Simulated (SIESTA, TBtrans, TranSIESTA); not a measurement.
# Transport through 9 atomic layers of GaAs(001), As-terminated, between Pd(100) leads, part 2 of 2

Aim: the current through 9 atomic layers of GaAs(001), As-terminated, between Pd(100) leads as the bias grows, with the potential solved under bias. The current runs along the third cell vector; the first and last atoms are layers of the leads.

SIESTA 5.4.2, TranSIESTA 5.4.2 and TBtrans 5.4.2; PBE, numerical atomic orbitals (DZP), PseudoDojo norm-conserving files converted to PSML; Green functions with half-infinite leads (the session's first sound run).

So far. Step 2 (Bulk run of the lead): SIESTA lists orbital radii in bohr. The longest on the lead's atoms, 7.50 bohr, is 3.97 Å, so two such orbitals overlap up to 7.94 Å; the nearest atoms of layers two apart are 10.05 Å apart. The projectors of the pseudopotentials let the Hamiltonian reach a little farther than the overlap. Step 3 (The junction at zero bias): The open region is not held to a fixed charge; it ends 7.6e-4 electron over neutrality, which is small.

In doubt: a PseudoDojo file used here is known to give poor structures and forces, which bears on pressures, cells, forces and phonons.

## Step 4: T(E) at 0 V

This step: PBE, numerical atomic orbitals (DZP), PseudoDojo norm-conserving files converted to PSML; open system by non-equilibrium Green functions (TBtrans 5.4.2).

T(E) comes from the Green function of the saved Hamiltonian with both leads attached, energy by energy.

TBT.fdf reads:

```
TS.Voltage 0 eV
%block TBT.k
  14 0 0 0.0
  0 14 0 0.0
  0 0 1 0.0
%endblock TBT.k
%block TBT.Contour.line
  from -1.02 eV to 1.02 eV
  delta 0.04 eV
  method mid-rule
%endblock TBT.Contour.line
TBT.T.Bulk true
TBT.DOS.Gf true
TBT.T.Eig 0
TBT.Elecs.Eta 0.0001 eV
%include DEV.fdf
```

Run with:

```bash
OMP_NUM_THREADS=1 mpirun -n 8 tbtrans TBT.fdf > main.tbt0.out
```

What it wrote:

```text
[set-up: chosen lines alone; mixer, timer, moment and ruler lines and repeats of a warning are left out throughout]
                           *  WELCOME TO TBtrans  *
reinit: Reading from file TBT.fdf
reinit: System Label: DEV
tbt: Number of transport k-points = 100
tbt: Electronic temperature (reference)             =  300.0000 K
tbt: No applied bias
tbt:           >> Electrodes <<
tbt: >> Left
tbt:   Chemical shift                               =    0.000000 eV
tbt:   Electronic temperature                       =  300.000000 K
tbt:   Electrode self-energy imaginary Eta          =  0.1000E-03 eV
tbt: >> Right
tbt:   Chemical shift                               =    0.000000 eV
tbt:   Electronic temperature                       =  300.000000 K
tbt:   Electrode self-energy imaginary Eta          =  0.1000E-03 eV
ts:              >> TBtrans contour <<
 Left principal cell is perfect!
 Right principal cell is perfect!
Region (19): [A]-device
  [ 9 -- 27 ]
  [ 1 -- 8 ]
  [ 9 -- 14 ]
  [ 28 -- 35 ]
  [ 21 -- 27 ]
Region (3): [TRI] device region
tbt: [memory] sum of electrode and sparse: 15.810 MB
tbt: Estimated file size of DEV.TBT.nc: 12.831 MB
[...]
Currents (ensure entire Fermi function window):
Left -> Right, V [V] / I [A]:  0.00000     V /  0.00000     A
Left -> Right, V [V] / P [W]:  0.00000     V /  0.00000     W
```

Elapsed: 4.1 min, on 8 MPI ranks of Arm Neoverse V2, shared host; peak memory 0.48 GiB.

Numbers from this step:

* transmission at the Fermi level: 0.1032
* open channels of the lead: 3.163
* conductance: 0.1107 G₀
* conductance per area: 5.53e13 S/m²

One spin. The transmission by energy, zero at the Fermi level:

energy (eV), transmission and a bar from the least value:
```
   -1.000      0.209 ##############################
   -0.920      0.182 #########################
   -0.880      0.169 ######################
   -0.800      0.143 #################
   -0.720      0.131 ##############
   -0.640      0.124 #############
   -0.600      0.123 #############
   -0.520      0.120 ############
   -0.440      0.136 ################
   -0.360      0.119 ############
   -0.320      0.134 ###############
   -0.280      0.154 ###################
   -0.240      0.134 ###############
   -0.160      0.149 ##################
   -0.120      0.158 ####################
   -0.040      0.113 ###########
    0.000      0.103 #########
    0.040      0.113 ###########
    0.120      0.082 #####
    0.160      0.100 ########
    0.240      0.073 ###
    0.320      0.058 
    0.360      0.060 
    0.440      0.066 ##
    0.520      0.060 
    0.600      0.072 ###
    0.640      0.079 ####
    0.680      0.120 ############
    0.720      0.085 #####
    0.800      0.101 #########
    0.880      0.103 #########
    0.920      0.108 ##########
    1.000      0.119 ############
```

At the mean Fermi level; k in fractions of b1, b2. Transmission by k, the first 40 of 100 rows:

| k1 | k2 | weight | t |
| --- | --- | --- | --- |
| -0.4286 | 0 | 0.0102 | 0.2681 |
| -0.3571 | 0 | 0.0102 | 0.2285 |
| -0.2857 | 0 | 0.0102 | 0.2112 |
| -0.2143 | 0 | 0.0102 | 0.1032 |
| -0.1429 | 0 | 0.0102 | 0.1153 |
| -0.07143 | 0 | 0.0102 | 0.8564 |
| 0 | 0 | 0.005102 | 0.738 |
| 0.5 | 0 | 0.005102 | 0.2324 |
| -0.4286 | 0.07143 | 0.0102 | 0.1594 |
| -0.3571 | 0.07143 | 0.0102 | 0.01324 |
| -0.2857 | 0.07143 | 0.0102 | 0.2367 |
| -0.2143 | 0.07143 | 0.0102 | 0.1215 |
| -0.1429 | 0.07143 | 0.0102 | 0.04828 |
| -0.07143 | 0.07143 | 0.0102 | 0.9583 |
| 0 | 0.07143 | 0.0102 | 0.8443 |
| 0.07143 | 0.07143 | 0.0102 | 0.9583 |
| 0.1429 | 0.07143 | 0.0102 | 0.04828 |
| 0.2143 | 0.07143 | 0.0102 | 0.1215 |
| 0.2857 | 0.07143 | 0.0102 | 0.2367 |
| 0.3571 | 0.07143 | 0.0102 | 0.01324 |
| 0.4286 | 0.07143 | 0.0102 | 0.1594 |
| 0.5 | 0.07143 | 0.0102 | 0.13 |
| -0.4286 | 0.1429 | 0.0102 | 0.01467 |
| -0.3571 | 0.1429 | 0.0102 | 0.04532 |
| -0.2857 | 0.1429 | 0.0102 | 0.03193 |
| -0.2143 | 0.1429 | 0.0102 | 0.04525 |
| -0.1429 | 0.1429 | 0.0102 | 0.03709 |
| -0.07143 | 0.1429 | 0.0102 | 0.161 |
| 0 | 0.1429 | 0.0102 | 0.1141 |
| 0.07143 | 0.1429 | 0.0102 | 0.161 |
| 0.1429 | 0.1429 | 0.0102 | 0.03709 |
| 0.2143 | 0.1429 | 0.0102 | 0.04525 |
| 0.2857 | 0.1429 | 0.0102 | 0.03193 |
| 0.3571 | 0.1429 | 0.0102 | 0.04532 |
| 0.4286 | 0.1429 | 0.0102 | 0.01467 |
| 0.5 | 0.1429 | 0.0102 | 0.01317 |
| -0.4286 | 0.2143 | 0.0102 | 0.001429 |
| -0.3571 | 0.2143 | 0.0102 | 7.85e-4 |
| -0.2857 | 0.2143 | 0.0102 | 0.01257 |
| -0.2143 | 0.2143 | 0.0102 | 0.0268 |

Mulliken DOS an atom, one spin over height of the atomic layer and energy from the Fermi level.

Ten even steps from '_' (0.0 states/eV) to '@' (4.1 states/eV), each cell a mean:
```
____________________________
____________________________
____________________________
____________________________
____________________________
____________________________
____________________________
____________________________
____________________________
....__________________......
::::______________....==@@==
--::______________....==@@++
--..__________________..--==
--::__________________::----
--..__________________..::::
::..__________________..::::
::..__________________..::::
::..__________________..::..
::..__________________..::..
::::__________________::::::
::::__________________::::..
::::__________________::::::
```
Columns: height of the atomic layer (Å) from 8.87 to 30.2 (not evenly spaced); rows upwards: energy from the Fermi level (eV) from -1 to 1.

One spin. Table of open channels of the lead by energy, zero at the Fermi level:

| energy (eV) | open channels of the lead |
| --- | --- |
| -1.000 | 4.45 |
| -0.920 | 4.53 |
| -0.800 | 4.30 |
| -0.720 | 4.36 |
| -0.600 | 4.65 |
| -0.520 | 4.45 |
| -0.440 | 4.55 |
| -0.320 | 4.73 |
| -0.240 | 4.61 |
| -0.160 | 4.95 |
| -0.040 | 3.65 |
| 0.000 | 3.16 |
| 0.040 | 2.69 |
| 0.160 | 1.98 |
| 0.240 | 1.47 |
| 0.320 | 1.19 |
| 0.440 | 1.31 |
| 0.520 | 1.31 |
| 0.600 | 1.29 |
| 0.720 | 1.33 |
| 0.800 | 1.33 |
| 0.920 | 1.45 |
| 1.000 | 1.45 |

One spin; device region. Table of density of states, device by energy, zero at the Fermi level; read off at these points:

| energy (eV) | density of states, device (states/eV) |
| --- | --- |
| -1.000 | 10.9 |
| -0.920 | 10.3 |
| -0.800 | 10.9 |
| -0.720 | 9.08 |
| -0.600 | 9.83 |
| -0.520 | 10.1 |
| -0.440 | 11.1 |
| -0.320 | 11.3 |
| -0.240 | 12.5 |
| -0.160 | 15.2 |
| -0.040 | 10.9 |
| 0.000 | 69.8 |
| 0.040 | 8.72 |
| 0.160 | 6.13 |
| 0.240 | 3.86 |
| 0.320 | 2.14 |
| 0.440 | 2.93 |
| 0.520 | 2.07 |
| 0.600 | 1.69 |
| 0.720 | 2.45 |
| 0.800 | 2.03 |
| 0.920 | 1.65 |
| 1.000 | 1.72 |

The conductance is 0.111 G0. By hand: With G0 = 2e²/h = 77.48 µS, G = 0.111 × 77.48 µS = 8.58 µS, a resistance of 117 kΩ a cell. Per area that is a resistance of 0.0181 Ω µm².

## Step 5: The open system under bias

This step: PBE, numerical atomic orbitals (DZP), PseudoDojo norm-conserving files converted to PSML; open system by non-equilibrium Green functions (TranSIESTA 5.4.2).

The lower lead's level is set to +0.1 eV and the upper one's to -0.1 eV. The run starts from the density of the voltage before, since a large jump in bias often fails to converge.

DEV.fdf reads:

```
SystemLabel DEV
NumberOfAtoms 35
NumberOfSpecies 3
%block ChemicalSpeciesLabel
  1 46 Pd
  2 33 As
  3 31 Ga
%endblock ChemicalSpeciesLabel
LatticeConstant 1.0 Ang
%block LatticeVectors
  3.940000 0.000000 0.000000
  0.000000 3.940000 0.000000
  0.000000 0.000000 39.035142
%endblock LatticeVectors
AtomicCoordinatesFormat Ang
%block AtomicCoordinatesAndAtomicSpecies
  0.000000 0.000000 0.985000 1
  1.970000 1.970000 0.985000 1
  1.970000 0.000000 2.955000 1
  0.000000 1.970000 2.955000 1
  0.000000 0.000000 4.925000 1
  1.970000 1.970000 4.925000 1
  1.970000 0.000000 6.895000 1
  0.000000 1.970000 6.895000 1
  0.000000 0.000000 8.865000 1
  1.970000 1.970000 8.865000 1
  1.970000 0.000000 10.835000 1
  0.000000 1.970000 10.835000 1
  0.000000 0.000000 12.622372 2
  1.970000 0.000000 14.099922 3
  1.970000 1.970000 15.577472 2
  0.000000 1.970000 17.055021 3
  0.000000 0.000000 18.532571 2
  1.970000 0.000000 20.010121 3
  1.970000 1.970000 21.487670 2
  0.000000 1.970000 22.965220 3
  0.000000 0.000000 24.442770 2
  1.970000 0.000000 26.230142 1
  0.000000 1.970000 26.230142 1
  0.000000 0.000000 28.200142 1
  1.970000 1.970000 28.200142 1
  1.970000 0.000000 30.170142 1
  0.000000 1.970000 30.170142 1
  0.000000 0.000000 32.140142 1
  1.970000 1.970000 32.140142 1
  1.970000 0.000000 34.110142 1
  0.000000 1.970000 34.110142 1
  0.000000 0.000000 36.080142 1
  1.970000 1.970000 36.080142 1
  1.970000 0.000000 38.050142 1
  0.000000 1.970000 38.050142 1
%endblock AtomicCoordinatesAndAtomicSpecies
XC.Functional GGA
XC.Authors PBE
PAO.BasisSize DZP
PAO.EnergyShift 0.01 Ry
PAO.SplitNorm 0.15
Mesh.Cutoff 300 Ry
ElectronicTemperature 300 K
Spin non-polarized
MaxSCFIterations 120
SCF.MustConverge true
SCF.DM.Tolerance 0.002
SCF.H.Tolerance 0.03 eV
TS.SCF.DM.Tolerance 0.0001
TS.SCF.H.Tolerance 3.675e-04 Ry
SCF.Mixer.Method Pulay
SCF.Mixer.Weight 0.05
SCF.Mixer.History 4
WriteMullikenPop 1
%block kgrid.MonkhorstPack
  8 0 0 0.0
  0 8 0 0.0
  0 0 2 0.0
%endblock kgrid.MonkhorstPack
%block TS.Elecs
  Left
  Right
%endblock TS.Elecs
%block TS.Elec.Left
  HS ELEC.TSHS
  DM-init bulk
  chemical-potential Left
  semi-inf-direction -A3
  electrode-position 1
  bulk true
  Eta 0.0001 eV
  Out-of-core false
  tbt.Out-of-core false
%endblock TS.Elec.Left
%block TS.Elec.Right
  HS ELEC.TSHS
  DM-init bulk
  chemical-potential Right
  semi-inf-direction +A3
  electrode-position end -1
  bulk true
  Eta 0.0001 eV
  Out-of-core false
  tbt.Out-of-core false
%endblock TS.Elec.Right
%block TS.ChemPots
  Left
  Right
%endblock TS.ChemPots
%block TS.ChemPot.Left
  mu V/2
  contour.eq
    begin
      C-Left
      T-Left
    end
%endblock TS.ChemPot.Left
%block TS.Contour.C-Left
  part circle
  from -110.0 eV + V/2 to -10 kT + V/2
  points 40
  method g-legendre
%endblock TS.Contour.C-Left
%block TS.Contour.T-Left
  part tail
  from prev to inf
  points 10
  method g-fermi
%endblock TS.Contour.T-Left
%block TS.ChemPot.Right
  mu -V/2
  contour.eq
    begin
      C-Right
      T-Right
    end
%endblock TS.ChemPot.Right
%block TS.Contour.C-Right
  part circle
  from -110.0 eV - V/2 to -10 kT - V/2
  points 40
  method g-legendre
%endblock TS.Contour.C-Right
%block TS.Contour.T-Right
  part tail
  from prev to inf
  points 10
  method g-fermi
%endblock TS.Contour.T-Right
TS.Elecs.Neglect.Principal true
TS.Contours.Eq.Pole 2.5 eV
%block TS.Contours.nEq
  neq
%endblock TS.Contours.nEq
%block TS.Contour.nEq.neq
  part line
  from -|V|/2 - 5 kT to |V|/2 + 5 kT
  delta 0.02 eV
  method mid-rule
%endblock TS.Contour.nEq.neq
Diag.ParallelOverK true
SaveElectrostaticPotential true
DM.UseSaveDM true
SolutionMethod transiesta
TS.Voltage 0.2 eV
TS.SCF.dQ.Converge false
TS.Contours.nEq.Eta 0.005 eV
```

Run with:

```bash
OMP_NUM_THREADS=1 mpirun -n 8 siesta DEV.fdf > main.scf0.2.out
```

What it wrote:

```text
[set-up: chosen lines alone; mixer, timer, moment and ruler lines and repeats of a warning are left out throughout]
                           *  WELCOME TO SIESTA  *
reinit: Reading from file DEV.fdf
reinit: System Label: DEV
Semicore shell(s) with  8 electrons included in the valence for Pd
Semicore shell(s) with 10 electrons included in the valence for As
Semicore shell(s) with 10 electrons included in the valence for Ga
# WARNING: This information might be incomplete!
siesta: System type = bulk
initatomlists: Number of atoms, orbitals, and projectors:     35   656   630
redata: Spin configuration                          = none
redata: Mesh Cutoff                                 =   300.0000 Ry
redata: Max. number of SCF Iter                     =      120
Total number of electrons:   595.000000
siesta: k-grid: Number of k-points = 77
Electrode: Left has very few k-points in the semi-infinite direction, at least 20 is recommended.
ts: Voltage                                         =    0.2000 Volts
ts: Electronic temperature                          =  300.000000 K
ts: Solution method                                 =    BTD
ts:           >> Electrodes <<
ts: >> Left
ts:   Semi-infinite direction for electrode         = negative wrt. E3
ts:   Chemical shift                                =    0.100000 eV
ts:   Electronic temperature                        =  300.000000 K
ts:   Bulk H, S in electrode region                 =    T
ts: >> Right
ts:   Semi-infinite direction for electrode         = positive wrt. E3
ts:   Chemical shift                                =   -0.100000 eV
ts:   Electronic temperature                        =  300.000000 K
ts:   Bulk H, S in electrode region                 =    T
ts:            >> Residual contour <<
ts:    Number of poles                              =   16
ts:    Number of poles                              =   16
ts:          >> Equilibrium contour <<
ts:         >> non-Equilibrium contour <<
 Left principal cell is perfect!
 Right principal cell is perfect!
Attempting to read DM, EDM from TSDE file... Succeeded...
                     *  WELCOME TO TRANSIESTA  *
InitMesh: MESH = 48 x 48 x 432 = 995328
InitMesh: Mesh cutoff (required, used) =   300.000   338.499 Ry
[...]
transiesta: Charge distribution, target =    595.00000
Total charge                  [Q]  :    595.00086
Device                        [D]  :    305.85256
Left                          [E1] :   142.80365
Left                 / device [C1] :     1.15631
Right                         [E2] :   142.80365
Right                / device [C2] :     1.18834
Other                         [O]  :      1.19635
Excess charge                [dQ]  :  8.57365E-04
ts-q:         D        E1        C1        E2        C2         dQ
ts-q:   305.649   142.804     1.355   142.804     0.248 -0.944E+00
[...]
iscf     Eharris(eV)        E_KS(eV)     FreeEng(eV)     dDmax    Ef(eV) dHmax(eV)
ts-scf:    1  -138663.715767  -138794.300043  -138794.300043  0.149054 -5.692416 59.921082
ts-q:   385.181   142.804  -180.036   142.804     1.794 -0.101E+03
ts-scf:    2   476013.607397    66928.317886    66928.317886434.133109 -5.692416**********
[... further lines left out ...]
ts-scf:  107   275462.864266    81513.038395    81513.038395276.363574 -5.692416**********
ts-q:   367.694   142.804   -86.587   142.804     2.023 -0.251E+02
ts-scf:  108  -192847.698272  -104614.303356  -104614.303356169.590129 -5.692416**********
ts-q:   412.805   142.804   -59.270   142.804  -221.322 -0.176E+03
ts-scf:  109   671246.339179   121237.664232   121237.664232283.486039 -5.692416**********
```

Wall time 3.6 h (8 MPI ranks); peak memory 2.3 GiB.

The run was cut off at its time limit.

The time given ran out before the run ended, so this step gives no result.

## Step 6: Outcome

| Property | Result |
| --- | --- |
| conductance, first run | 0.111 G₀ |

The zero-bias conductance is 0.111 G0; for this first case no current-voltage curve was obtained, because fewer than two biased runs ended. The junction passes 3.5 % of what the lead's channels allow. The geometry stands as built, unrelaxed; at zero bias the first case bears forces up to 1.6 eV/Å on atoms away from the electrode layers. In the case first run T(E) doesn't run one way near the Fermi level; it lies from 0.097 to 0.14 within 0.08 eV. The transverse mesh and the energy step were not refined, so the conductance is not shown to be converged. TranSIESTA warns that the electrodes have fewer than the 20 k-points along the current that it recommends. The barrier is strained to the lead's lattice, with one termination and registry; semilocal functionals give it too small a gap. Of the session's 9 records, 5 are not shown: repeated electrode runs and relaxations, cycles of the same form as earlier ones, some side tests of settings, or summaries that rest on unsound runs.

[Logs are printed without paths, hosts, clocks, repeated set-up lines and the standing remarks that a program may print on its own settings, such as how far it seeks lower states.]

[Hosts, paths, dates, database ids (printed as entryN), source tags and the programs' standing remarks are cut or masked in the printed files.]

[The hand estimate by Mott's formula is printed only where it lies within 25 % of the full integral.]
